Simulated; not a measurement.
Computed results, one entry a study.

```
! title: Pb(100) film of 3 layers: lattice stability ahead of a resistivity run
! method: DFT PBE, scalar-relativistic, plane waves, PAW
! program: unnamed code
! settings of one run: cutoff 420 eV, 6×6×1 k-mesh, Methfessel-Paxton occupations, smearing width 0.2 eV, 2×2×1 q-mesh
! cost: 5 runs, 4.2 min in all on 4 threads of Arm Neoverse V1, shared host (the runs of this entry)
! notes: Values taken over the cell’s volume include its vacuum. The program’s warnings: symmetry narrowed by fft grid and vibrations at or below zero. No spin–orbit coupling, which matters for Pb. The structure is a hand-built model. The structure was built by hand as an ordered model, and its stability against other phases was not tested.
! phonon run of the rows without a label of their own: PBE, q 2×2×1, k 6×6×1
! softest mode on the q mesh: -31 cm⁻¹ at q = (0, 0.5, 0)
! highest frequency, solved or plainly interpolated: 86.5 cm⁻¹
CELL_PARAMETERS angstrom
3.40364 0.00000 0.00000
0.00000 3.40364 0.00000
0.00000 0.00000 33.70000
ATOMIC_POSITIONS crystal
Pb 0.00000 0.00000 0.15920
Pb 0.50000 0.50000 0.23665
Pb 0.00000 0.00000 0.31410
```

[Logs are printed without paths, hosts, clocks, repeated set-up lines and the standing remarks that a program may print on its own settings, such as how far it seeks lower states.]

[Hosts, paths, dates, database ids (printed as entryN), source tags and the programs' standing remarks are cut or masked in the printed files.]
